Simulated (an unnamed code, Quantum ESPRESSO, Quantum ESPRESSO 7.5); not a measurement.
# Thickness dependence of honeycomb GeS

Aim: screening, gap and ionisation potential of honeycomb GeS against the number of layers.

Calculated with Quantum ESPRESSO 7.5; plane-wave DFT, RPBE, GBRV ultrasoft pseudopotentials made under PBE (geometry by the unnamed code with PAW datasets; geometry under PBE and PBE-D3(BJ)).

### Step 1. Starting point

The cell holds 2 atoms: 1 S and 1 Ge. Its edges and angles: a = 3.490 Å, b = 3.490 Å, c = 18.360 Å, α = 90.0°, β = 90.0°, γ = 120.0°. It derives from GeS. Vacuum lies along c.

This sheet is a model structure: its symmetry is held, and its stability is not tested here.

### Step 2. Relaxation with the unnamed code, 1 layer

The geometry comes first, from a plane-wave PAW code, so that the later runs on this slab share one structure.

Input file input.yaml:

```yaml
crystal:
  lattice:
    - [3.49, 0.0, 0.0]
    - [-1.745, 3.0224286592, 0.0]
    - [0.0, 0.0, 18.36]
  atoms:
    - { symbol: S, position: [0.6666666667, 0.3333333333, 0.462962963] }
    - { symbol: Ge, position: [0.3333333333, 0.6666666667, 0.537037037] }
kpoints:
  mp_grid: { grid: [12, 12, 1] }
hamiltonian:
  xc: pbe
scf:
  occupations: { method: fermi_dirac, width: 0.05 }
  convergence: { dr2_threshold: 1.0e-08 }
efield:
  axis: 3
  dipole_correction: true
  ramp_position: 0.97
  ramp_width: 0.04
relax:
  f_tol: 0.01
  cell: { fix: [c, alpha, beta] }
output:
  write_potential: true
  write_density: true
  volumetric_format: npy
```

Launch:

```sh
> dft run input.yaml --threads 4 --pin off --max-ram 8192MiB --backend cpu --events-out ev --progress --plain --runs-dir out
```

Numbers of over 12 decimals in the logs are rounded to 6 here.

The program printed:

```text
Warning: relax.cell: scf.convergence.dr2_threshold = 1e-8 eV is looser than the 2e-10 eV advised for a relaxation that steers and ends on the stress (1e-10 eV for each atom of the cell: 2). What an SCF threshold leaves in a stress goes as its square root, and in the free energy as the threshold itself, and one threshold admits the most on a small cell: [figures from the program's tests cut] Set scf.convergence.dr2_threshold to 2e-10 eV or tighter. The threshold is an SCF's pass mark: one that does not reach it within its budget of iterations ends unconverged, or closes short of it on a stop that the run arms, and scf.convergence.dr2_threshold's page says what that costs each kind of run
Engine: dft, aarch64-unknown-linux-gnu
Pseudopotentials: kind: paw
Pseudopotential: S, paw, valence charge 6, recommended cutoff 420 eV (normal), S.paw
Pseudopotential: Ge, paw, valence charge 14, recommended cutoff 420 eV (normal), Ge.paw
Functional definition: PBE
  parameter kappa = 0.804
  parameter beta = 0.066725
  exchange = pbe_x(kappa = kappa, mu = beta*pi^2/3)
  correlation = pbe_c(beta = beta)
Crystal: 2 atoms, lattice volume = 193.666 Å³
Basis set: ecut = 420 eV, 3775 PW (Γ), exchange–correlation on 48×48×250 points (8 copies of the dense FFT grid, shifted against one another)
Bands: 14, of which v1, the nominal top of the filled ones, is band 10 counted from 1 (9 counted from 0)
Symmetry: 6 space group operations
Space group: P3m1 (ITA 156), of the structure as read, at distance tolerance 5.8e-5 Å
k-points: 19 of 144 (time reversal used)
Non-local potential: S, projectors of the file, l = 0: 2, l = 1: 2, l = 2: 2
Non-local potential: Ge, projectors of the file, l = 0: 2, l = 1: 2, l = 2: 3, l = 3: 1
PAW form: soft (Blöchl's): semilocal exchange-correlation on the pseudo side does not see the compensation charge
PAW one-centre angular grid: S, 110 points (default); XC on 64 Gauss nodes
PAW one-centre angular grid: Ge, 590 points (default); XC on 64 Gauss nodes
Initial density: superposition of atomic densities (neutral atoms: chi_scale 0, normalization atom), corrected by the library's trained network
Initial wavefunctions: pseudopotential atomic-orbital guess
Functional: x = pbe(κ = 0.804, μ = 0.219515), c = pbe(β = 0.066725)
SCF iter   1: F=—  HF=-5197.473173 eV  |F-HF|=—  |Δ(HF+E_count)|=         —  Δρ=1.21e-3  dr2=5.24e-3  ethr=1.77e-3  p=0.078 e·Å  D=7.29e-2 V/Å  ΔV_dip=-1.34 eV  dr2_dipole=1.51e-3  V_vac-E_F(+/−)=4.25/5.59 eV  ⟨swp⟩=6.6  Hψ=1760  notcnv=0
efield: sawtooth ramp at fractional position 0.9700 (set: `efield.ramp_position`, or a place that a band, a saddle search or an elastic batch's reference lends), width 0.0400; the density the first Hamiltonian is built on has a dipole p = 0.078 e·Å; the dipole correction subtracts the counter field D = 7.29e-2 V/Å, which shifts the + side's vacuum level by -1.34 eV against the − side's; the planar-averaged density in the ramp window peaks in size at 4.0e-5 e/Å³
preconditioner: auto → none  [insulator: Δε(μ)=2.535 eV  Ē_g=9.875 eV  σ=0.050 eV  W_gap=1.00  n_scr=10 (ndim 8)  ℏωp=8.4 eV  f_vac=0.709  D(μ)=0.00/eV (n_scr^D=0)  ε∞_Penn≈1.7]
SCF iter   2: F=—  HF=-5197.474570 eV  |F-HF|=—  |Δ(HF+E_count)|=   1.40e-3  Δρ=9.78e-4  dr2=9.27e-3  ethr=2.62e-5  p=0.050 e·Å  D=4.63e-2 V/Å  ΔV_dip=-0.85 eV  dr2_dipole=8.35e-4  V_vac-E_F(+/−)=4.52/5.37 eV  ⟨swp⟩=3.1  Hψ=685  notcnv=0
SCF iter   3: F=—  HF=-5197.474830 eV  |F-HF|=—  |Δ(HF+E_count)|=   2.60e-4  Δρ=8.12e-4  dr2=7.84e-3  ethr=2.62e-5  p=0.062 e·Å  D=5.77e-2 V/Å  ΔV_dip=-1.06 eV  dr2_dipole=2.31e-3  V_vac-E_F(+/−)=4.40/5.46 eV  ⟨swp⟩=2.1  Hψ=395  notcnv=0
SCF iter   4: F=—  HF=-5197.473749 eV  |F-HF|=—  |Δ(HF+E_count)|=   1.08e-3  Δρ=2.62e-4  dr2=3.79e-4  ethr=2.62e-5  p=0.051 e·Å  D=4.74e-2 V/Å  ΔV_dip=-0.87 eV  dr2_dipole=1.50e-4  V_vac-E_F(+/−)=4.48/5.35 eV  ⟨swp⟩=1.7  Hψ=289  notcnv=0
SCF iter   5: F=—  HF=-5197.473848 eV  |F-HF|=—  |Δ(HF+E_count)|=   9.87e-5  Δρ=7.35e-5  dr2=1.94e-5  ethr=1.90e-6  p=0.045 e·Å  D=4.22e-2 V/Å  ΔV_dip=-0.78 eV  dr2_dipole=5.61e-6  V_vac-E_F(+/−)=4.52/5.30 eV  ⟨swp⟩=1.8  Hψ=344  notcnv=0
SCF iter   6: F=—  HF=-5197.473861 eV  |F-HF|=—  |Δ(HF+E_count)|=   1.30e-5  Δρ=1.02e-5  dr2=1.76e-7  ethr=9.72e-8  p=0.044 e·Å  D=4.11e-2 V/Å  ΔV_dip=-0.75 eV  dr2_dipole=8.01e-9  V_vac-E_F(+/−)=4.53/5.28 eV  ⟨swp⟩=2.0  Hψ=391  notcnv=0
SCF iter   7: F=—  HF=-5197.473855 eV  |F-HF|=—  |Δ(HF+E_count)|=   5.46e-6  Δρ=2.50e-6  dr2=1.13e-8  ethr=8.78e-10  p=0.044 e·Å  D=4.10e-2 V/Å  ΔV_dip=-0.75 eV  dr2_dipole=2.86e-10  V_vac-E_F(+/−)=4.53/5.28 eV  ⟨swp⟩=3.2  Hψ=531  notcnv=0
SCF iter   8: F=-5197.473855 eV  HF=-5197.473855 eV  |F-HF|=1.46e-9  |Δ(HF+E_count)|=   2.75e-8  Δρ=4.60e-7  dr2=5.22e-10  ethr=5.00e-11  p=0.044 e·Å  D=4.10e-2 V/Å  ΔV_dip=-0.75 eV  dr2_dipole=2.21e-11  V_vac-E_F(+/−)=4.53/5.28 eV  ⟨swp⟩=8.9  Hψ=1473  notcnv=0
SCF 1 converged in 8 iterations: F = -5197.473855 eV  dr2 = 5.22e-10
  greatest PAW one-centre occupation: 0.998 electrons in one spin orbital (limit 2), on the Ge atom at site 1 (counted from 0), in its partial waves of l = 2
relax step   1: F+E_penalty+E_count = -5197.47385516 eV  Δ(F+E_penalty+E_count) = +0.000e0 eV  max|allowed force component| = 5.866e-2 eV/Å  Δτ_max = 0.0000 Å  P = -0.043 GPa  Ω = 193.666 Å³  fix = [c, alpha, beta]  reactions: c -0.066 GPa  (8 SCF iters, accepted)
Crystal: 2 atoms, lattice volume = 193.905 Å³
Initial density: handed on by an earlier stage of this run
Initial wavefunctions: those handed on with the density
iter 1 solved again at ethr=1.05e-6 eV; its pass at ethr=3.10e-3 eV (dr2=2.09e-4 eV) is discarded
SCF iter   1: F=—  HF=-5197.474021 eV  |F-HF|=—  |Δ(HF+E_count)|=         —  Δρ=1.80e-4  dr2=2.17e-4  ethr=1.05e-6  p=0.044 e·Å  D=4.10e-2 V/Å  ΔV_dip=-0.75 eV  dr2_dipole=3.01e-5  V_vac-E_F(+/−)=4.52/5.27 eV  ⟨swp⟩=2.5  Hψ=1640  notcnv=0
efield: sawtooth ramp at fractional position 0.9700 (set: `efield.ramp_position`, or a place that a band, a saddle search or an elastic batch's reference lends), width 0.0400; the density the first Hamiltonian is built on has a dipole p = 0.044 e·Å; the dipole correction subtracts the counter field D = 4.10e-2 V/Å, which shifts the + side's vacuum level by -0.75 eV against the − side's; the planar-averaged density in the ramp window peaks in size at 4.7e-6 e/Å³
preconditioner: auto → none  [insulator: Δε(μ)=2.517 eV  Ē_g=9.919 eV  σ=0.050 eV  W_gap=1.00  n_scr=10 (ndim 8)  ℏωp=8.4 eV  f_vac=0.710  D(μ)=0.00/eV (n_scr^D=0)  ε∞_Penn≈1.7]
[...]
efield: sawtooth ramp at fractional position 0.9700 (set: `efield.ramp_position`, or a place that a band, a saddle search or an elastic batch's reference lends), width 0.0400; the density the first Hamiltonian is built on has a dipole p = 0.043 e·Å; the dipole correction subtracts the counter field D = 4.01e-2 V/Å, which shifts the + side's vacuum level by -0.74 eV against the − side's; the planar-averaged density in the ramp window peaks in size at 5.0e-6 e/Å³
preconditioner: auto → none  [insulator: Δε(μ)=2.518 eV  Ē_g=9.921 eV  σ=0.050 eV  W_gap=1.00  n_scr=10 (ndim 8)  ℏωp=8.4 eV  f_vac=0.710  D(μ)=0.00/eV (n_scr^D=0)  ε∞_Penn≈1.7]
SCF iter   2: F=—  HF=-5197.474021 eV  |F-HF|=—  |Δ(HF+E_count)|=   2.67e-6  Δρ=7.84e-5  dr2=7.33e-5  ethr=9.29e-8  p=0.044 e·Å  D=4.11e-2 V/Å  ΔV_dip=-0.75 eV  dr2_dipole=1.52e-5  V_vac-E_F(+/−)=4.53/5.28 eV  ⟨swp⟩=3.0  Hψ=462  notcnv=0
SCF iter   3: F=—  HF=-5197.474010 eV  |F-HF|=—  |Δ(HF+E_count)|=   1.03e-5  Δρ=2.65e-5  dr2=5.34e-6  ethr=9.29e-8  p=0.043 e·Å  D=4.01e-2 V/Å  ΔV_dip=-0.74 eV  dr2_dipole=9.25e-7  V_vac-E_F(+/−)=4.54/5.27 eV  ⟨swp⟩=2.0  Hψ=318  notcnv=0
SCF iter   4: F=—  HF=-5197.474000 eV  |F-HF|=—  |Δ(HF+E_count)|=   1.03e-5  Δρ=9.17e-6  dr2=1.12e-7  ethr=2.67e-8  p=0.043 e·Å  D=4.03e-2 V/Å  ΔV_dip=-0.74 eV  dr2_dipole=7.47e-9  V_vac-E_F(+/−)=4.53/5.27 eV  ⟨swp⟩=1.6  Hψ=287  notcnv=0
SCF iter   5: F=-5197.474000 eV  HF=-5197.474000 eV  |F-HF|=6.88e-10  |Δ(HF+E_count)|=   8.98e-9  Δρ=2.17e-6  dr2=3.95e-9  ethr=5.00e-11  p=0.043 e·Å  D=4.03e-2 V/Å  ΔV_dip=-0.74 eV  dr2_dipole=7.79e-11  V_vac-E_F(+/−)=4.53/5.27 eV  ⟨swp⟩=7.7  Hψ=1701  notcnv=0
SCF 3 converged in 5 iterations: F = -5197.474000 eV  dr2 = 3.95e-9
relax step   3: F+E_penalty+E_count = -5197.47399997 eV  Δ(F+E_penalty+E_count) = -4.288e-5 eV  max|allowed force component| = 1.550e-3 eV/Å  Δτ_max = 0.0013 Å  P = -0.006 GPa  Ω = 193.729 Å³  energy of the carried Pulay correction = -1.616e-6 eV  fix = [c, alpha, beta]  reactions: c -0.002 GPa  (5 SCF iters, accepted)
Initial wavefunctions: pseudopotential atomic-orbital guess (no wavefunctions were taken with the density)
iter 1 solved again at ethr=3.60e-7 eV; its pass at ethr=3.10e-3 eV (dr2=7.21e-5 eV) is discarded
SCF iter   1: F=—  HF=-5197.473182 eV  |F-HF|=—  |Δ(HF+E_count)|=         —  Δρ=5.38e-5  dr2=1.20e-7  ethr=3.60e-7  p=0.043 e·Å  D=4.03e-2 V/Å  ΔV_dip=-0.74 eV  dr2_dipole=1.32e-10  V_vac-E_F(+/−)=4.53/5.27 eV  ⟨swp⟩=3.3  Hψ=2468  notcnv=0
efield: sawtooth ramp at fractional position 0.9700 (set: `efield.ramp_position`, or a place that a band, a saddle search or an elastic batch's reference lends), width 0.0400; the density the first Hamiltonian is built on has a dipole p = 0.043 e·Å; the dipole correction subtracts the counter field D = 4.03e-2 V/Å, which shifts the + side's vacuum level by -0.74 eV against the − side's; the planar-averaged density in the ramp window peaks in size at 5.0e-6 e/Å³
preconditioner: auto → none  [insulator: Δε(μ)=2.519 eV  Ē_g=9.912 eV  σ=0.050 eV  W_gap=1.00  n_scr=10 (ndim 8)  ℏωp=8.4 eV  f_vac=0.710  D(μ)=0.00/eV (n_scr^D=0)  ε∞_Penn≈1.7]
SCF iter   2: F=—  HF=-5197.473708 eV  |F-HF|=—  |Δ(HF+E_count)|=   5.26e-4  Δρ=2.69e-5  dr2=3.19e-8  ethr=5.99e-10  p=0.043 e·Å  D=4.03e-2 V/Å  ΔV_dip=-0.74 eV  dr2_dipole=2.99e-11  V_vac-E_F(+/−)=4.53/5.27 eV  ⟨swp⟩=3.0  Hψ=552  notcnv=0
SCF iter   3: F=—  HF=-5197.473991 eV  |F-HF|=—  |Δ(HF+E_count)|=   2.83e-4  Δρ=3.06e-6  dr2=8.87e-9  ethr=5.00e-11  p=0.043 e·Å  D=4.03e-2 V/Å  ΔV_dip=-0.74 eV  dr2_dipole=5.54e-11  V_vac-E_F(+/−)=4.53/5.27 eV  ⟨swp⟩=14.1  Hψ=2183  notcnv=0
SCF iter   4: F=-5197.474001 eV  HF=-5197.474001 eV  |F-HF|=3.26e-7  |Δ(HF+E_count)|=   9.51e-6  Δρ=4.38e-7  dr2=9.72e-10  ethr=4.43e-11  p=0.043 e·Å  D=4.03e-2 V/Å  ΔV_dip=-0.74 eV  dr2_dipole=5.34e-11  V_vac-E_F(+/−)=4.53/5.27 eV  ⟨swp⟩=8.6  Hψ=1822  notcnv=0
SCF 4 converged in 4 iterations: F = -5197.474001 eV  dr2 = 9.72e-10
relax step   4: F+E_penalty+E_count = -5197.47400101 eV  Δ(F+E_penalty+E_count) = -1.042e-6 eV  max|allowed force component| = 1.535e-3 eV/Å  Δτ_max = 0.0000 Å  P = -0.006 GPa  Ω = 193.729 Å³  fix = [c, alpha, beta]  reactions: c -0.002 GPa  stress off target by 8.23e-3 GPa on what of the cell is left free  SCF on the basis re-selected at this cell (its energy is not comparable with the rows above)  (4 SCF iters)
basis re-selected at this cell: Δ(F+E_penalty+E_count) = -1.042e-6 eV, ΔP = +0.000 GPa vs the last step (what re-selecting the basis moved, of the pressure what is left beyond the Pulay correction that the steps carried, after the strain that the cell walked since its last selection, with what the two solves' SCF thresholds leave and, on support functions, any second-order correction that the steps lacked; it is no m [...]
WARN: The input density's exchange-correlation potential varies sharply where the density is thin. Do not read a vacuum level from v_tot or v_xc, or from such a field of the output density. On a cell that repeats whose density bears no net charge and no dipole along the vacuum's axis use v_es (v_loc + v_h of the components); under efield.dipole_correction with no amplitude use v_es + v_field, which holds any external [...]
SCF converged after 4 iterations
Free energy (F): -5197.474001 eV
Harris-Foulkes:  -5197.474001 eV  (|F-HF|=3.26e-7)
Internal energy: -5197.474001 eV  (E = F + TS)
E sigma→0 (E₀):  -5197.474001 eV
Fermi energy:    -2.167135 eV
Dipole field:    D = 0.040291 V/Å  (p = 0.043137 e·Å, saw-weighted, corrected)
Work function:   Φ+ = 4.5336 eV   Φ− = 5.2733 eV
Levels:          The Fermi level and band energies are counted from a zero that moves with the ramp; work functions are not
--- Per-component energies (eV) ---
  E_band       = -351.579489
  E_kinetic    = 215.163959
  E_local      = -10132.454325  (includes V_loc(G=0)·N_el)
  E_nonlocal   = 443.740713
  E_hartree    = 4791.538237
  E_xc         = -171.575180
  E_vxc        = -150.285885  (∫ρ·V_xc dr)
  E_paw        = -2616.139804  (= ΣΔE_a)
  E_vpaw       = -310.459749  (= ΣTr[D̂ρ^β])
  E_aug_tail   = 0.000312  (compensation charges beyond the density's cutoff)
  E_efield     = 0.000869  (sawtooth field / dipole correction)
  E_vefield    = -0.364573  (∫n·V_field dr)
  E_ewald      = 2272.251219
  E_smearing   = -0.000000  (= −TS)
  E_closure    = -0.000000  (closes the sum)
  Σ components = -5197.474001   (vs F -5197.474001, Δ=0.00e0)
--- Forces (eV/Å), atoms counted from 1 ---
  atom   1  S      0.00000000    -0.00000000     0.00154427
  atom   2  Ge     0.00000000     0.00000000    -0.00152659
  max |Σ_I F_I| component: 1.77e-5 eV/Å
--- Stress (GPa, compression-positive) ---
       -0.008234       0.000000       0.000000
        0.000000      -0.008234      -0.000000
       -0.000000      -0.000000      -0.001666
  P = ⅓ Tr σ = -0.0060 GPa (-0.060 kbar)
--- Band table (eV; the first three rows and the last of 19) ---
  k-point 0: bands = [... 6 lower, -9.6129, -3.8413, -3.8413, -3.7314, -0.4052, 1.7461, 1.7461, 2.0701]
  k-point 1: bands = [... 6 lower, -9.5788, -4.4408, -3.9653, -3.6355, -0.0516, 1.5026, 1.8686, 2.2123]
  k-point 2: bands = [... 6 lower, -9.5186, -5.4930, -4.2705, -3.5262, -0.0344, 1.5072, 2.1120, 2.6090]
  k-point 18: bands = [... 6 lower, -10.6624, -7.4321, -5.6204, -4.1426, -0.7552, 1.4378, 2.4063, 5.5902]
--- Relaxed structure (3 steps of the walk, 3 accepted, 1 SCFs on fresh bases) ---
  F+E_penalty+E_count = -5197.47400101 eV   max|allowed force component| = 1.535e-3 eV/Å   (the final SCF, on the basis selected at the relaxed cell)
  cell:  # Å, volume = 193.7292 Å³
    - [3.490566, 0, 0]
    - [-1.745283, 3.022919, 0]
    - [0, 0, 18.36]
  atoms:
    - { symbol: S, position: [0.666667, 0.333333, 0.463102] }
    - { symbol: Ge, position: [0.333333, 0.666667, 0.536898] }
```

The job ended after 5.3 s (4 threads of Arm Neoverse V1, shared host; peak memory 0.44 GiB).

Little changed from the start: no atom moved by 0.005 Å and no cell edge by 0.1 %.

Numbers from this step:

- free energy: -5197.4740 eV
- Fermi energy: -2.167 eV
- gap by band count: 2.519 eV
- symmetry operations: 6
- dipole along the normal: 0.04314 e·Å
- vacuum level at the upper face over a Fermi level inside the gap: 4.534 eV
- vacuum level at the lower face over a Fermi level inside the gap: 5.273 eV

[end of part 1 of 7]

[Logs are printed without paths, hosts, clocks, repeated set-up lines and the standing remarks that a program may print on its own settings, such as how far it seeks lower states.]

[Hosts, paths, dates, database ids (printed as entryN), source tags and the programs' standing remarks are cut or masked in the printed files.]

[Maps of the electrostatic potential energy from the unnamed code leave out the sawtooth potential of an applied field or a dipole correction, so their vacuum need not be flat; planar profiles and work functions include it.]
